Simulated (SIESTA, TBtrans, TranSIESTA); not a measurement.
# Green-function transport: 7 atomic layers of ZnSe(001), Se-terminated, between Ag(100) leads (relaxed at zero bias, lead layers held), part 2 of 4

Aim: how much does the transmission of 7 atomic layers of ZnSe(001), Se-terminated, between Ag(100) leads (relaxed at zero bias, lead layers held) hang on the level of theory, and what does each level cost? The current runs along the third cell vector; the first and last atoms are layers of the leads.

SIESTA 5.4.2, TranSIESTA 5.4.2 and TBtrans 5.4.2; PBE, numerical atomic orbitals (DZP), PseudoDojo norm-conserving files converted to PSML; other levels are named step by step (the session's first sound run).

So far. Step 2 (Relaxation with the leads held): The path lists 6 of the run's 7 geometries; the energy of the last one is missing from the table. From the first geometry to the last the energy changes by -0.114 eV. Step 3 (One principal layer of the lead): SIESTA lists orbital radii in bohr. The longest on the lead's atoms, 6.90 bohr, is 3.65 Å, so two such orbitals overlap up to 7.30 Å; the nearest atoms of layers two apart are 10.58 Å apart.

## (4) The junction at zero bias

This step: PBE, numerical atomic orbitals (DZP), PseudoDojo norm-conserving files converted to PSML; open system by non-equilibrium Green functions (TranSIESTA 5.4.2).

System of this step: 7 atomic layers of ZnSe(001), Se-terminated, between Ag(100) leads as built, then relaxed. The cell holds 33 atoms: 26 Ag, 4 Se and 3 Zn. Its edges and angles: a = 4.150 Å, b = 4.150 Å, c = 36.884 Å, α = 90.0°, β = 90.0°, γ = 90.0°. Regions: left electrode layer, 8 atoms (8 Ag); scattering region, 17 atoms (10 Ag, 4 Se and 3 Zn); right electrode layer, 8 atoms (8 Ag). The structure's axis is c.

Now the junction itself. A periodic cycle gives a start, then the density is found from Green functions with open boundaries, summed on a complex contour that starts below the deepest valence shell.

Contents of DEV.fdf:

```
SystemLabel DEV
NumberOfAtoms 33
NumberOfSpecies 3
%block ChemicalSpeciesLabel
  1 47 Ag
  2 34 Se
  3 30 Zn
%endblock ChemicalSpeciesLabel
LatticeConstant 1.0 Ang
%block LatticeVectors
  4.150000 0.000000 0.000000
  0.000000 4.150000 0.000000
  0.000000 0.000000 36.883981
%endblock LatticeVectors
AtomicCoordinatesFormat Ang
%block AtomicCoordinatesAndAtomicSpecies
  0.000000 0.000000 1.037500 1
  2.075000 2.075000 1.037500 1
  2.075000 0.000000 3.112500 1
  0.000000 2.075000 3.112500 1
  0.000000 0.000000 5.187500 1
  2.075000 2.075000 5.187500 1
  2.075000 0.000000 7.262500 1
  0.000000 2.075000 7.262500 1
  0.000000 -0.000000 9.334108 1
  2.075000 2.075000 9.323414 1
  2.075000 -0.000000 11.297720 1
  0.000000 2.075000 11.428636 1
  -0.000000 0.000000 13.228227 2
  2.075000 -0.000000 14.646314 3
  2.075000 2.075000 16.024069 2
  0.000000 2.075000 17.403095 3
  0.000000 -0.000000 18.782281 2
  2.075000 -0.000000 20.155118 3
  2.075000 2.075000 21.576282 2
  2.075000 -0.000000 23.510236 1
  -0.000000 2.075000 23.383666 1
  -0.000000 -0.000000 25.489825 1
  2.075000 2.075000 25.480348 1
  2.075000 0.000000 27.561249 1
  -0.000000 2.075000 27.559191 1
  0.000000 0.000000 29.621481 1
  2.075000 2.075000 29.621481 1
  2.075000 0.000000 31.696481 1
  0.000000 2.075000 31.696481 1
  0.000000 0.000000 33.771481 1
  2.075000 2.075000 33.771481 1
  2.075000 0.000000 35.846481 1
  0.000000 2.075000 35.846481 1
%endblock AtomicCoordinatesAndAtomicSpecies
XC.Functional GGA
XC.Authors PBE
PAO.BasisSize DZP
PAO.EnergyShift 0.01 Ry
PAO.SplitNorm 0.15
Mesh.Cutoff 300 Ry
ElectronicTemperature 300 K
Spin non-polarized
MaxSCFIterations 200
SCF.MustConverge true
SCF.DM.Tolerance 0.002
SCF.H.Tolerance 0.03 eV
TS.SCF.DM.Tolerance 0.0001
TS.SCF.H.Tolerance 2.205e-04 Ry
SCF.Mixer.Method Pulay
SCF.Mixer.Weight 0.05
SCF.Mixer.History 10
WriteMullikenPop 1
%block kgrid.MonkhorstPack
  6 0 0 0.0
  0 6 0 0.0
  0 0 2 0.0
%endblock kgrid.MonkhorstPack
%block TS.Elecs
  Left
  Right
%endblock TS.Elecs
%block TS.Elec.Left
  HS ELEC.TSHS
  DM-init bulk
  chemical-potential Left
  semi-inf-direction -A3
  electrode-position 1
  bulk true
  Eta 0.0001 eV
  Out-of-core true
  tbt.Out-of-core false
%endblock TS.Elec.Left
%block TS.Elec.Right
  HS ELEC.TSHS
  DM-init bulk
  chemical-potential Right
  semi-inf-direction +A3
  electrode-position end -1
  bulk true
  Eta 0.0001 eV
  Out-of-core true
  tbt.Out-of-core false
%endblock TS.Elec.Right
%block TS.ChemPots
  Left
  Right
%endblock TS.ChemPots
%block TS.ChemPot.Left
  mu V/2
  contour.eq
    begin
      C-Left
      T-Left
    end
%endblock TS.ChemPot.Left
%block TS.Contour.C-Left
  part circle
  from -150.0 eV + V/2 to -10 kT + V/2
  points 40
  method g-legendre
%endblock TS.Contour.C-Left
%block TS.Contour.T-Left
  part tail
  from prev to inf
  points 10
  method g-fermi
%endblock TS.Contour.T-Left
%block TS.ChemPot.Right
  mu -V/2
  contour.eq
    begin
      C-Right
      T-Right
    end
%endblock TS.ChemPot.Right
%block TS.Contour.C-Right
  part circle
  from -150.0 eV - V/2 to -10 kT - V/2
  points 40
  method g-legendre
%endblock TS.Contour.C-Right
%block TS.Contour.T-Right
  part tail
  from prev to inf
  points 10
  method g-fermi
%endblock TS.Contour.T-Right
TS.Elecs.Neglect.Principal true
TS.Contours.Eq.Pole 2.5 eV
%block TS.Contours.nEq
  neq
%endblock TS.Contours.nEq
%block TS.Contour.nEq.neq
  part line
  from -|V|/2 - 5 kT to |V|/2 + 5 kT
  delta 0.02 eV
  method mid-rule
%endblock TS.Contour.nEq.neq
Diag.ParallelOverK true
SaveElectrostaticPotential true
DM.UseSaveDM true
SolutionMethod transiesta
TS.Voltage 0 eV
TS.SCF.dQ.Converge false
TS.Contours.nEq.Eta 0.005 eV
```

On the command line:

```bash
$ OMP_NUM_THREADS=1 mpirun -n 4 siesta DEV.fdf > dzp.scf0.out
```

The log of the run:

```text
[set-up: chosen lines alone; mixer, timer, moment and ruler lines and repeats of a warning are left out throughout]
                           *  WELCOME TO SIESTA  *
reinit: Reading from file DEV.fdf
reinit: System Label: DEV
Semicore shell(s) with  8 electrons included in the valence for Ag
Semicore shell(s) with 10 electrons included in the valence for Se
Semicore shell(s) with  8 electrons included in the valence for Zn
# WARNING: This information might be incomplete!
siesta: System type = bulk
initatomlists: Number of atoms, orbitals, and projectors:     33   623   594
redata: Spin configuration                          = none
redata: Mesh Cutoff                                 =   300.0000 Ry
redata: Max. number of SCF Iter                     =      200
Total number of electrons:   618.000000
siesta: k-grid: Number of k-points = 46
Electrode: Left has very few k-points in the semi-infinite direction, at least 20 is recommended.
ts: Voltage                                         =    0.0000 Volts
ts: Electronic temperature                          =  300.000000 K
ts: Solution method                                 =    BTD
ts:           >> Electrodes <<
ts: >> Left
ts:   Semi-infinite direction for electrode         = negative wrt. E3
ts:   Chemical shift                                =    0.000000 eV
ts:   Electronic temperature                        =  300.000000 K
ts:   Bulk H, S in electrode region                 =    T
ts: >> Right
ts:   Semi-infinite direction for electrode         = positive wrt. E3
ts:   Chemical shift                                =    0.000000 eV
ts:   Electronic temperature                        =  300.000000 K
ts:   Bulk H, S in electrode region                 =    T
ts:            >> Residual contour <<
ts:    Number of poles                              =   16
ts:          >> Equilibrium contour <<
 Left principal cell is perfect!
 Right principal cell is perfect!
Attempting to read DM, EDM from TSDE file... Failed...
Attempting to read DM from file... Failed...
transiesta: Initialization run using siesta
InitMesh: MESH = 48 x 48 x 400 = 921600
InitMesh: Mesh cutoff (required, used) =   300.000   325.047 Ry
[...]
iscf     Eharris(eV)        E_KS(eV)     FreeEng(eV)     dDmax    Ef(eV) dHmax(eV)
   scf:    1  -139335.842254  -139713.591262  -139713.628693  1.490313 -0.233371 45.254989
   scf:    2  -139828.158051  -139778.508199  -139778.527555  0.204435 -0.623999 25.617821
   scf:    3  -139808.660409  -139799.827162  -139799.847468  0.109546 -0.679163 42.892066
   scf:    4  -139824.093140  -139812.175872  -139812.196308  0.059069 -0.838726 41.972006
   scf:    5  -139912.530753  -139871.298397  -139871.325143  0.415449 -1.801947 39.256067
   scf:    6  -139881.275457  -139878.333345  -139878.359569  0.062665 -1.904625 36.488951
   scf:    7  -139900.420106  -139892.075487  -139892.096320  0.226767 -2.396362 27.498642
   scf:    8  -139898.650858  -139896.149815  -139896.172208  0.050372 -2.579538 11.719862
   scf:    9  -139897.037583  -139896.986408  -139897.008746  0.035125 -2.708963  0.897268
   scf:   10  -139896.943213  -139896.995004  -139897.017416  0.020445 -2.720201  0.595194
   scf:   11  -139896.944238  -139897.005559  -139897.027580  0.013998 -2.716406  2.366523
   scf:   12  -139897.043535  -139897.032754  -139897.054913  0.004441 -2.730514  0.748247
   scf:   13  -139897.045547  -139897.041346  -139897.063893  0.013476 -2.748857  0.333951
   scf:   14  -139897.041987  -139897.042660  -139897.065288  0.008145 -2.770007  0.216100
   scf:   15  -139897.040549  -139897.043239  -139897.066086  0.008174 -2.772076  0.310068
   scf:   16  -139897.044615  -139897.044461  -139897.067304  0.001796 -2.775129  0.051382
   scf:   17  -139897.044477  -139897.044475  -139897.067339  0.000625 -2.776092  0.042996
   scf:   18  -139897.044562  -139897.044537  -139897.067464  0.002033 -2.781587  0.012435
   scf:   19  -139897.044524  -139897.044533  -139897.067474  0.000481 -2.781753  0.010185
SCF Convergence by DM+H criterion
max |DM_out - DM_in|         :     0.0004806342
max |H_out - H_in|      (eV) :     0.0101846627
SCF cycle converged after 19 iterations
[...]
*  WELCOME TO TRANSIESTA  *
[...]
transiesta: Initializing bulk DM in electrodes.
[...]
transiesta: Charge distribution, target =    618.00000
Total charge                  [Q]  :    617.98932
Device                        [D]  :    313.31502
Left                          [E1] :   151.30580
Left                 / device [C1] :     0.65456
Right                         [E2] :   151.30580
Right                / device [C2] :     0.71394
Other                         [O]  :      0.69420
Excess charge                [dQ]  : -1.06833E-02
ts-q:         D        E1        C1        E2        C2         dQ
ts-q:   313.359   151.306     0.908   151.306     1.023  0.596E+00
[...]
iscf     Eharris(eV)        E_KS(eV)     FreeEng(eV)     dDmax    Ef(eV) dHmax(eV)
ts-scf:    1  -162111.018938  -162106.161894  -162106.161894  0.078809 -2.781753  7.029582
ts-q:   315.138   151.306     0.715   151.306    -5.390 -0.423E+01
ts-scf:    2  -161043.047316  -161739.462616  -161739.462616  1.392423 -2.781753126.644529
[... further lines left out ...]
ts-q:   313.266   151.306     0.675   151.306     0.793  0.390E-01
ts-scf:   10  -162100.372914  -162099.948969  -162099.948969  0.004765 -2.781753  2.338707
ts-q:   313.260   151.306     0.727   151.306     0.747  0.397E-01
ts-scf:   11  -162101.062385  -162100.569101  -162100.569101  0.010809 -2.781753  0.477149
ts-q:   313.240   151.306     0.695   151.306     0.685 -0.749E-01
ts-scf:   12  -162097.828316  -162099.257812  -162099.257812  0.011928 -2.781753  1.512543
ts-q:   313.259   151.306     0.724   151.306     0.752  0.401E-01
ts-scf:   13  -162102.151176  -162100.706725  -162100.706725  0.012734 -2.781753  0.296077
ts-q:   313.256   151.306     0.714   151.306     0.745  0.204E-01
ts-scf:   14  -162100.169537  -162100.443868  -162100.443868  0.001948 -2.781753  0.158413
ts-q:   313.256   151.306     0.712   151.306     0.742  0.146E-01
ts-scf:   15  -162100.134892  -162100.290918  -162100.290918  0.000506 -2.781753  0.085011
ts-q:   313.253   151.306     0.707   151.306     0.738  0.395E-02
ts-scf:   16  -162100.001788  -162100.149285  -162100.149285  0.000890 -2.781753  0.019925
ts-q:   313.254   151.306     0.708   151.306     0.737  0.475E-02
ts-scf:   17  -162100.149015  -162100.148974  -162100.148974  0.000304 -2.781753  0.039351
ts-q:   313.253   151.306     0.707   151.306     0.737  0.293E-02
ts-scf:   18  -162100.102214  -162100.126076  -162100.126076  0.000226 -2.781753  0.018486
ts-q:   313.254   151.306     0.707   151.306     0.738  0.463E-02
ts-scf:   19  -162100.173128  -162100.149177  -162100.149177  0.000209 -2.781753  0.021485
ts-q:   313.254   151.306     0.707   151.306     0.737  0.369E-02
ts-scf:   20  -162100.126580  -162100.138126  -162100.138126  0.000126 -2.781753  0.000737
ts-q:   313.254   151.306     0.707   151.306     0.737  0.366E-02
ts-scf:   21  -162100.136994  -162100.137568  -162100.137568  0.000032 -2.781753  0.000777
SCF Convergence by DM+H criterion
max |DM_out - DM_in|         :     0.0000319228
max |H_out - H_in|      (eV) :     0.0007770383
     Q(TS) - Q(dev)          :     0.0036558559
SCF cycle converged after 21 iterations
[...]
siesta: E_KS(eV) =          -139896.8068
[...]
Max    1.021537    constrained
[...]
Max    0.870537    constrained
[...]
transiesta: Charge distribution, target =    618.00000
Total charge                  [Q]  :    618.00366
Device                        [D]  :    313.25356
Left                          [E1] :   151.30580
Left                 / device [C1] :     0.70725
Right                         [E2] :   151.30580
Right                / device [C2] :     0.73704
Other                         [O]  :      0.69420
Excess charge                [dQ]  :  3.65586E-03
[...]
siesta: Final energy (eV):
siesta:  Band Struct. =  -20831.771409
siesta:       Kinetic =   53616.017756
siesta:       Hartree =   65708.814875
siesta:         Edftu =       0.000000
siesta:       Eso     =       0.000000
siesta:    Ext. field =       0.000000
siesta:         Exch. =  -19727.282091
siesta:         Corr. =   -1127.306984
siesta:     Bulk bias =       0.000000
siesta:   Exch.-corr. =  -20854.589075
siesta:  Ion-electron = -188230.627834
siesta:       Ion-ion =  -50136.422548
siesta:       Ekinion =       0.000000
siesta: D3 dispersion =       0.000000
siesta:         Total = -139896.806826
ts:         E-dN  =       0.000000
ts:     Band Stru =  -10989.234170
ts:       Kinetic =   30565.664271
ts:      Ion-elec = -187383.605091
ts:         Total = -162100.137568
siesta:         Fermi =      -2.781753
[...]
WARNING: BASIS_ENTHALPY and BASIS_HARRIS_ENTHALPY files are deprecated. They will be removed in future releases.
[...]
Job completed
Job completed
```

Wall time 9.3 min (4 MPI ranks of Arm Neoverse V1, shared host); peak memory 1.4 GiB.

This step gave:

```
orbitals                         : 623
excess charge of the open region : 0.00366 e
```

The open region is not held to a fixed charge; it ends 0.0037 electron over neutrality, which is small.

## (5) T(E) at 0 V

This step: PBE, numerical atomic orbitals (DZP), PseudoDojo norm-conserving files converted to PSML; open system by non-equilibrium Green functions (TBtrans 5.4.2).

With the Hamiltonian fixed, the transmission follows on an energy grid along the real axis; no further self-consistency is needed.

Contents of TBT.fdf:

```
TS.Voltage 0 eV
%block TBT.k
  12 0 0 0.0
  0 12 0 0.0
  0 0 1 0.0
%endblock TBT.k
%block TBT.Contour.line
  from -0.62 eV to 0.62 eV
  delta 0.04 eV
  method mid-rule
%endblock TBT.Contour.line
TBT.T.Bulk true
TBT.DOS.Gf true
TBT.T.Eig 0
TBT.Elecs.Eta 0.0001 eV
%include DEV.fdf
```

On the command line:

```bash
$ OMP_NUM_THREADS=1 mpirun -n 4 tbtrans TBT.fdf > dzp.tbt0.out
```

The log of the run:

```text
[set-up: chosen lines alone; mixer, timer, moment and ruler lines and repeats of a warning are left out throughout]
                           *  WELCOME TO TBtrans  *
reinit: Reading from file TBT.fdf
reinit: System Label: DEV
tbt: Number of transport k-points = 74
tbt: Electronic temperature (reference)             =  300.0000 K
tbt: No applied bias
tbt:           >> Electrodes <<
tbt: >> Left
tbt:   Chemical shift                               =    0.000000 eV
tbt:   Electronic temperature                       =  300.000000 K
tbt:   Electrode self-energy imaginary Eta          =  0.1000E-03 eV
tbt: >> Right
tbt:   Chemical shift                               =    0.000000 eV
tbt:   Electronic temperature                       =  300.000000 K
tbt:   Electrode self-energy imaginary Eta          =  0.1000E-03 eV
ts:              >> TBtrans contour <<
 Left principal cell is perfect!
 Right principal cell is perfect!
Region (17): [A]-device
  [ 9 -- 25 ]
  [ 1 -- 8 ]
  [ 9 -- 14 ]
  [ 26 -- 33 ]
  [ 19 -- 25 ]
Region (4): [TRI] device region
tbt: [memory] sum of electrode and sparse: 11.382 MB
tbt: Estimated file size of DEV.TBT.nc: 5.487 MB
[...]
Currents (ensure entire Fermi function window):
Left -> Right, V [V] / I [A]:  0.00000     V /  0.00000     A
Left -> Right, V [V] / P [W]:  0.00000     V /  0.00000     W
```

It took 4 min on 4 MPI ranks; peak memory 0.22 GiB.

Numbers from this step:

```yaml
transmission_at_the_fermi_level: 0.01483
open_channels_of_the_lead: 1.840
conductance: 0.01486 G₀
conductance_per_area: 6.69e12 S/m²
```

One spin. The transmission by energy, zero at the Fermi level:

| energy (eV) | transmission |
| --- | --- |
| -0.600 | 0.0245 |
| -0.560 | 0.0217 |
| -0.480 | 0.0192 |
| -0.440 | 0.0183 |
| -0.360 | 0.0170 |
| -0.320 | 0.0166 |
| -0.240 | 0.0158 |
| -0.200 | 0.0155 |
| -0.160 | 0.0153 |
| -0.080 | 0.0150 |
| -0.040 | 0.0149 |
| 0.000 | 0.0148 |
| 0.040 | 0.0148 |
| 0.080 | 0.0149 |
| 0.160 | 0.0150 |
| 0.200 | 0.0155 |
| 0.240 | 0.0158 |
| 0.320 | 0.0166 |
| 0.360 | 0.0172 |
| 0.440 | 0.0185 |
| 0.480 | 0.0192 |
| 0.560 | 0.0210 |
| 0.600 | 0.0221 |

At the mean Fermi level; k in fractions of b1, b2. Transmission by k, the first 40 of 74 rows:

| k1 | k2 | weight | t |
| --- | --- | --- | --- |
| -0.4167 | 0 | 0.01389 | 0.05283 |
| -0.3333 | 0 | 0.01389 | 0.04175 |
| -0.25 | 0 | 0.01389 | 0.03254 |
| -0.1667 | 0 | 0.01389 | 7.80e-4 |
| -0.08333 | 0 | 0.01389 | 0.1047 |
| 0 | 0 | 0.006944 | 0.3158 |
| 0.5 | 0 | 0.006944 | 0.05652 |
| -0.4167 | 0.08333 | 0.01389 | 0.02472 |
| -0.3333 | 0.08333 | 0.01389 | 0.02032 |
| -0.25 | 0.08333 | 0.01389 | 0.01428 |
| -0.1667 | 0.08333 | 0.01389 | 1.19e-4 |
| -0.08333 | 0.08333 | 0.01389 | 0.0281 |
| 0 | 0.08333 | 0.01389 | 0.1049 |
| 0.08333 | 0.08333 | 0.01389 | 0.0281 |
| 0.1667 | 0.08333 | 0.01389 | 1.19e-4 |
| 0.25 | 0.08333 | 0.01389 | 0.01428 |
| 0.3333 | 0.08333 | 0.01389 | 0.02032 |
| 0.4167 | 0.08333 | 0.01389 | 0.02472 |
| 0.5 | 0.08333 | 0.01389 | 0.02507 |
| -0.4167 | 0.1667 | 0.01389 | 0.002041 |
| -0.3333 | 0.1667 | 0.01389 | 0.002017 |
| -0.25 | 0.1667 | 0.01389 | 0.001375 |
| -0.1667 | 0.1667 | 0.01389 | 0.00129 |
| -0.08333 | 0.1667 | 0.01389 | 1.20e-4 |
| 0 | 0.1667 | 0.01389 | 7.89e-4 |
| 0.08333 | 0.1667 | 0.01389 | 1.20e-4 |
| 0.1667 | 0.1667 | 0.01389 | 0.00129 |
| 0.25 | 0.1667 | 0.01389 | 0.001375 |
| 0.3333 | 0.1667 | 0.01389 | 0.002017 |
| 0.4167 | 0.1667 | 0.01389 | 0.002041 |
| 0.5 | 0.1667 | 0.01389 | 0.00152 |
| -0.4167 | 0.25 | 0.01389 | 8.29e-4 |
| -0.3333 | 0.25 | 0.01389 | 6.30e-4 |
| -0.25 | 0.25 | 0.01389 | 1.82e-4 |
| -0.1667 | 0.25 | 0.01389 | 0.001403 |
| -0.08333 | 0.25 | 0.01389 | 0.01423 |
| 0 | 0.25 | 0.01389 | 0.03219 |
| 0.08333 | 0.25 | 0.01389 | 0.01423 |
| 0.1667 | 0.25 | 0.01389 | 0.001403 |
| 0.25 | 0.25 | 0.01389 | 1.82e-4 |

Mulliken DOS an atom, one spin over height of the atomic layer and energy from the Fermi level.

Values in states/eV, 22 rows by 12 columns, each cell a mean:
```
0.115 0.100 0.067 0.027 0.020 0.009 0.020 0.027 0.067 0.095 0.123 0.132
0.113 0.099 0.068 0.026 0.020 0.009 0.020 0.026 0.067 0.094 0.120 0.127
0.107 0.096 0.068 0.026 0.020 0.009 0.020 0.025 0.069 0.100 0.121 0.118
0.111 0.097 0.069 0.025 0.020 0.008 0.020 0.025 0.069 0.096 0.134 0.155
0.123 0.101 0.071 0.025 0.020 0.008 0.020 0.024 0.070 0.099 0.144 0.176
0.120 0.100 0.072 0.024 0.020 0.008 0.020 0.024 0.071 0.095 0.126 0.138
0.111 0.097 0.072 0.023 0.020 0.007 0.020 0.023 0.072 0.093 0.119 0.121
0.107 0.095 0.073 0.023 0.020 0.007 0.020 0.023 0.073 0.092 0.116 0.114
0.106 0.094 0.074 0.023 0.020 0.007 0.020 0.022 0.075 0.092 0.116 0.114
0.112 0.096 0.076 0.022 0.021 0.007 0.021 0.022 0.076 0.095 0.124 0.122
0.117 0.098 0.078 0.022 0.021 0.007 0.021 0.022 0.078 0.096 0.127 0.126
0.120 0.099 0.079 0.022 0.022 0.007 0.022 0.022 0.080 0.095 0.128 0.126
0.121 0.099 0.081 0.022 0.022 0.007 0.022 0.022 0.082 0.095 0.128 0.125
0.122 0.099 0.083 0.022 0.023 0.007 0.023 0.022 0.083 0.095 0.128 0.122
0.120 0.099 0.084 0.021 0.023 0.007 0.023 0.021 0.085 0.095 0.128 0.118
0.118 0.098 0.087 0.021 0.024 0.007 0.024 0.021 0.088 0.098 0.130 0.118
0.125 0.102 0.089 0.021 0.025 0.007 0.025 0.021 0.090 0.104 0.141 0.135
0.128 0.102 0.091 0.021 0.026 0.007 0.026 0.021 0.093 0.105 0.145 0.149
0.125 0.100 0.094 0.021 0.027 0.007 0.027 0.021 0.096 0.101 0.139 0.144
0.119 0.098 0.099 0.021 0.029 0.007 0.029 0.021 0.101 0.095 0.128 0.126
0.114 0.106 0.149 0.022 0.033 0.008 0.031 0.022 0.109 0.112 0.137 0.136
0.106 0.102 0.152 0.022 0.035 0.008 0.034 0.022 0.134 0.108 0.123 0.119
```
Columns: height of the atomic layer (Å) from 9.33 to 27.6 (not evenly spaced); rows upwards: energy from the Fermi level (eV) from -0.6 to 0.6.

One spin. The open channels of the lead by energy, zero at the Fermi level:

| energy (eV) | open channels of the lead |
| --- | --- |
| -0.600 | 1.67 |
| -0.560 | 1.70 |
| -0.520 | 1.70 |
| -0.480 | 1.76 |
| -0.440 | 1.76 |
| -0.400 | 1.76 |
| -0.360 | 1.81 |
| -0.320 | 1.81 |
| -0.280 | 1.78 |
| -0.240 | 1.78 |
| -0.200 | 1.84 |
| -0.160 | 1.84 |
| -0.120 | 1.84 |
| -0.080 | 1.84 |
| -0.040 | 1.84 |
| 0.000 | 1.84 |
| 0.040 | 1.84 |
| 0.080 | 1.84 |
| 0.120 | 1.78 |
| 0.160 | 1.78 |
| 0.200 | 1.81 |
| 0.240 | 1.87 |
| 0.280 | 1.92 |
| 0.320 | 1.92 |
| 0.360 | 1.98 |
| 0.400 | 1.98 |
| 0.440 | 1.87 |
| 0.480 | 1.87 |
| 0.520 | 1.92 |
| 0.560 | 1.92 |
| 0.600 | 1.92 |

One spin; device region. The density of states, device by energy, zero at the Fermi level; read off at these points:

| energy (eV) | density of states, device (states/eV) |
| --- | --- |
| -0.600 | 1.39 |
| -0.560 | 1.84 |
| -0.480 | 1.43 |
| -0.440 | 1.50 |
| -0.360 | 1.55 |
| -0.320 | 1.53 |
| -0.240 | 1.38 |
| -0.200 | 1.39 |
| -0.160 | 1.39 |
| -0.080 | 1.39 |
| -0.040 | 1.39 |
| 0.000 | 1.39 |
| 0.040 | 1.37 |
| 0.080 | 1.36 |
| 0.160 | 1.28 |
| 0.200 | 1.29 |
| 0.240 | 1.31 |
| 0.320 | 1.42 |
| 0.360 | 1.50 |
| 0.400 | 1.60 |
| 0.440 | 1.27 |
| 0.480 | 1.33 |
| 0.560 | 1.36 |
| 0.600 | 1.37 |

The conductance is 0.0149 G0. By hand: With G0 = 2e²/h = 77.48 µS, G = 0.0149 × 77.48 µS = 1.15 µS, a resistance of 868 kΩ a cell. Per area that is a resistance of 0.150 Ω µm². The largest transmission lies at normal incidence, 0.32.

(Part 2 of 4 ends here.)

[Logs are printed without paths, hosts, clocks, repeated set-up lines and the standing remarks that a program may print on its own settings, such as how far it seeks lower states.]

[Hosts, paths, dates, database ids (printed as entryN), source tags and the programs' standing remarks are cut or masked in the printed files.]

[The hand estimate by Mott's formula is printed only where it lies within 25 % of the full integral.]
